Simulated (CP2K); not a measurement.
# Near-edge X-ray absorption of trifluoroacetic acid by TDDFT, part 2 of 2

Wanted: line positions and strengths at the C K edge of trifluoroacetic acid.

CP2K 2026.2; core excitations of trifluoroacetic acid by linear-response TDDFT with core-valence separation.

So far. Step 2 (Relaxing the start structure): The optimisation converged. Bond lengths (Å): O1–C2 1.355, C2–O3 1.211, C2–C4 1.555, C4–F5 1.364, C4–F6 1.347, C4–F7 1.362, O–H 0.981. Step 4 (GW2X correction, C K edge): Against PBEh(45%) in aug-cc-pVDZ, the leading lines move by +6.92 eV (C2, to 290.39) and +6.96 eV (C4, to 295.76).

## Step 5: Another functional, C K edge

Level of this step: core excitations by linear-response TDDFT with core-valence separation, all-electron GAPW, PBEh(60%) (CP2K).

Changed: functional from PBEh(45%) to PBEh(60%).

Contents of run.inp:

```
&GLOBAL
  PROJECT mol
  RUN_TYPE ENERGY
  PRINT_LEVEL LOW
  PREFERRED_DIAG_LIBRARY SCALAPACK
&END GLOBAL
&FORCE_EVAL
  &DFT
    BASIS_SET_FILE_NAME EMSL_BASIS_SETS
    POTENTIAL_FILE_NAME POTENTIAL
    AUTO_BASIS RI_XAS MEDIUM
    CHARGE 0
    &MGRID
      CUTOFF 300
      REL_CUTOFF 50
      NGRIDS 5
    &END MGRID
    &QS
      METHOD GAPW
    &END QS
    &POISSON
      PERIODIC NONE
      PSOLVER WAVELET
    &END POISSON
    &SCF
      SCF_GUESS ATOMIC
      EPS_SCF 1.0E-07
      MAX_SCF 60
    &END SCF
    &XC
      &XC_FUNCTIONAL
        &HYB_GGA_XC_PBEH
          _BETA 0.60
        &END HYB_GGA_XC_PBEH
      &END XC_FUNCTIONAL
      &HF
        FRACTION 0.6
        &MEMORY
          MAX_MEMORY 6000
        &END MEMORY
      &END HF
    &END XC
    &XAS_TDP
      &DONOR_STATES
        DEFINE_EXCITED BY_INDEX
        ATOM_LIST 2 4
        STATE_TYPES 1s 1s
        N_SEARCH 7
        LOCALIZE
      &END DONOR_STATES
      TAMM_DANCOFF T
      N_EXCITED 30
      GRID C 150 200
      &KERNEL
        RI_REGION 3
        &XC_FUNCTIONAL
          &HYB_GGA_XC_PBEH
            _BETA 0.60
          &END HYB_GGA_XC_PBEH
        &END XC_FUNCTIONAL
        &EXACT_EXCHANGE
          FRACTION 0.6
        &END EXACT_EXCHANGE
      &END KERNEL
    &END XAS_TDP
    &LOCALIZE
    &END LOCALIZE
  &END DFT
  &SUBSYS
    &CELL
      ABC 12 12 12
      PERIODIC NONE
    &END CELL
    &TOPOLOGY
      &CENTER_COORDINATES
      &END CENTER_COORDINATES
    &END TOPOLOGY
    &COORD
      O     1.224069   -0.836873    0.376053
      C     0.600756    0.288992   -0.048595
      O     1.120680    1.340866   -0.350105
      C    -0.931427    0.027555   -0.084881
      F    -1.377486   -0.327131    1.154006
      F    -1.591254    1.132025   -0.482407
      F    -1.231235   -0.982890   -0.947636
      H     2.185897   -0.642543    0.383564
    &END COORD
    &KIND O
      BASIS_SET aug-cc-pVDZ
      POTENTIAL ALL
    &END KIND
    &KIND C
      BASIS_SET aug-cc-pVDZ
      POTENTIAL ALL
    &END KIND
    &KIND F
      BASIS_SET aug-cc-pVDZ
      POTENTIAL ALL
    &END KIND
    &KIND H
      BASIS_SET aug-cc-pVDZ
      POTENTIAL ALL
    &END KIND
  &END SUBSYS
&END FORCE_EVAL
```

Run with:

```bash
$ OMP_NUM_THREADS=4 cp2k.psmp -i run.inp -o run.out
```

Numbers of over 12 decimals in the logs are rounded to 6 here.

The program printed:

```text
 [... SCF ...]
 Total energy:                                              -526.357704
 [...]
  # Start of calculations for donor state of type 1s for atom   2 of kind C
    The following localized MO(s) have been associated with the donor state(s)
    based on the overlap with the components of a minimal STO basis:
                                             Spin   MO index     overlap(sum)
                                                1          7          1.00010
[...]
Mulliken population analysis retricted to the associated MO(s) yields:
                                                  Spin  MO index     charge
                                                     1         6      0.998
    Calculations done:
    First singlet XAS excitation energy (eV):                293.056269
  !===========================================================================!
  !     End of TDDFPT driven X-rays absorption spectroscopy calculations      !
  !===========================================================================!
 ENERGY| Total FORCE_EVAL ( QS ) energy [hartree]           -526.357704
```

Run time: 50 s. Hardware: 4 threads of Arm Neoverse V1, shared host; peak memory 1.8 GiB; 2 min of CPU time.

Against PBEh(45%) in aug-cc-pVDZ, the leading lines move by +3.60 eV (C2, to 287.07) and +4.26 eV (C4, to 293.06); the strength of C2's goes from 0.0730 to 0.0817. The next line of C2 over the strength cut lies 6.71 eV higher, against 5.31.

## Step 6: Another basis, C K edge

Changed: basis from aug-cc-pVDZ to pc-2.

Contents of run.inp:

```
&GLOBAL
  PROJECT mol
  RUN_TYPE ENERGY
  PRINT_LEVEL LOW
  PREFERRED_DIAG_LIBRARY SCALAPACK
&END GLOBAL
&FORCE_EVAL
  &DFT
    BASIS_SET_FILE_NAME EMSL_BASIS_SETS
    POTENTIAL_FILE_NAME POTENTIAL
    AUTO_BASIS RI_XAS MEDIUM
    CHARGE 0
    &MGRID
      CUTOFF 300
      REL_CUTOFF 50
      NGRIDS 5
    &END MGRID
    &QS
      METHOD GAPW
    &END QS
    &POISSON
      PERIODIC NONE
      PSOLVER WAVELET
    &END POISSON
    &SCF
      SCF_GUESS ATOMIC
      EPS_SCF 1.0E-07
      MAX_SCF 60
    &END SCF
    &XC
      &XC_FUNCTIONAL
        &HYB_GGA_XC_PBEH
          _BETA 0.45
        &END HYB_GGA_XC_PBEH
      &END XC_FUNCTIONAL
      &HF
        FRACTION 0.45
        &MEMORY
          MAX_MEMORY 6000
        &END MEMORY
      &END HF
    &END XC
    &XAS_TDP
      &DONOR_STATES
        DEFINE_EXCITED BY_INDEX
        ATOM_LIST 2 4
        STATE_TYPES 1s 1s
        N_SEARCH 7
        LOCALIZE
      &END DONOR_STATES
      TAMM_DANCOFF T
      N_EXCITED 30
      GRID C 150 200
      &KERNEL
        RI_REGION 3
        &XC_FUNCTIONAL
          &HYB_GGA_XC_PBEH
            _BETA 0.45
          &END HYB_GGA_XC_PBEH
        &END XC_FUNCTIONAL
        &EXACT_EXCHANGE
          FRACTION 0.45
        &END EXACT_EXCHANGE
      &END KERNEL
    &END XAS_TDP
    &LOCALIZE
    &END LOCALIZE
  &END DFT
  &SUBSYS
    &CELL
      ABC 12 12 12
      PERIODIC NONE
    &END CELL
    &TOPOLOGY
      &CENTER_COORDINATES
      &END CENTER_COORDINATES
    &END TOPOLOGY
    &COORD
      O     1.224069   -0.836873    0.376053
      C     0.600756    0.288992   -0.048595
      O     1.120680    1.340866   -0.350105
      C    -0.931427    0.027555   -0.084881
      F    -1.377486   -0.327131    1.154006
      F    -1.591254    1.132025   -0.482407
      F    -1.231235   -0.982890   -0.947636
      H     2.185897   -0.642543    0.383564
    &END COORD
    &KIND O
      BASIS_SET pc-2
      POTENTIAL ALL
    &END KIND
    &KIND C
      BASIS_SET pc-2
      POTENTIAL ALL
    &END KIND
    &KIND F
      BASIS_SET pc-2
      POTENTIAL ALL
    &END KIND
    &KIND H
      BASIS_SET pc-2
      POTENTIAL ALL
    &END KIND
  &END SUBSYS
&END FORCE_EVAL
```

The program printed:

```text
 [... SCF ...]
 Total energy:                                              -526.502335
 [...]
  # Start of calculations for donor state of type 1s for atom   2 of kind C
    The following localized MO(s) have been associated with the donor state(s)
    based on the overlap with the components of a minimal STO basis:
                                             Spin   MO index     overlap(sum)
                                                1          7          0.99819
[...]
Mulliken population analysis retricted to the associated MO(s) yields:
                                                  Spin  MO index     charge
                                                     1         6      0.999
    Calculations done:
    First singlet XAS excitation energy (eV):                288.566388
  !===========================================================================!
  !     End of TDDFPT driven X-rays absorption spectroscopy calculations      !
  !===========================================================================!
 ENERGY| Total FORCE_EVAL ( QS ) energy [hartree]           -526.502335
```

Run time: 69 s. Hardware: 4 threads; peak memory 2.5 GiB; 2.8 min of CPU time.

Against PBEh(45%) in aug-cc-pVDZ, the leading lines move by -0.25 eV (C2, to 283.22) and -0.23 eV (C4, to 288.57); the strength of C2's goes from 0.0730 to 0.0768. The next line of C2 over the strength cut lies 5.57 eV higher, against 5.31.

| atom | energy (eV) | states | strength, one atom |
| --- | --- | --- | --- |
| C2 (bonded to C and 2 O) | 283.22 | 1 | 0.0768 |
|  | 288.79 | 1 | 0.0051 |
|  | 290.37 | 1 | 0.0128 |
|  | 290.98 | 1 | 0.0192 |
| C4 (bonded to C and 3 F) | 288.57 | 1 | 0.0370 |
|  | 290.27 | 1 | 0.0892 |
|  | 291.66 | 1 | 0.0700 |
|  | 292.41 | 1 | 0.0717 |

## Step 7: The C K edge level by level

| level | exact exchange (%) | C2 (eV) | C4 (eV) |
| --- | --- | --- | --- |
| PBEh(45%) | 45 | 283.47 | 288.80 |
| PBEh(60%) | 60 | 287.07 | 293.06 |
| PBEh(45%) + GW2X | 45 | 290.39 | 295.76 |

Leading lines.

## Step 8: What came out

```json
{
 "C 1s ionisation energy, PBEh(45%) + GW2X": "C2 298.27 and C4 300.99 eV",
 "C K edge, leading lines, PBEh(45%) + GW2X": "C2 290.39 eV and C4 295.76 eV"
}
```

**Reading.** At the C K edge the leading line of C2 moves from 283.5 eV (PBEh(45%)) to 287.1 eV (PBEh(60%)); with GW2X it lies at 290.4 eV (PBEh(45%)). At PBEh(45%) + GW2X the leading lines run from C2 (bonded to C and 2 O) to C4 (bonded to C and 3 F) over 5.37 eV. Lines are vertical, at one geometry, with no vibrational structure. GW2X ionisation energies and lines can be off by 1 to 2 eV either way, and a good line position may hide errors that cancel. These values hold no scalar relativity, about 0.1 eV for C 1s. Rydberg lines, and the discretised continuum above threshold, depend on the basis and the box.

[Banner, clock and machine lines of the logs are left out without a mark of their own.]

[Logs are printed without paths, hosts, clocks, repeated set-up lines and the standing remarks that a program may print on its own settings, such as how far it seeks lower states.]

[Hosts, paths, dates, database ids (printed as entryN), source tags and the programs' standing remarks are cut or masked in the printed files.]
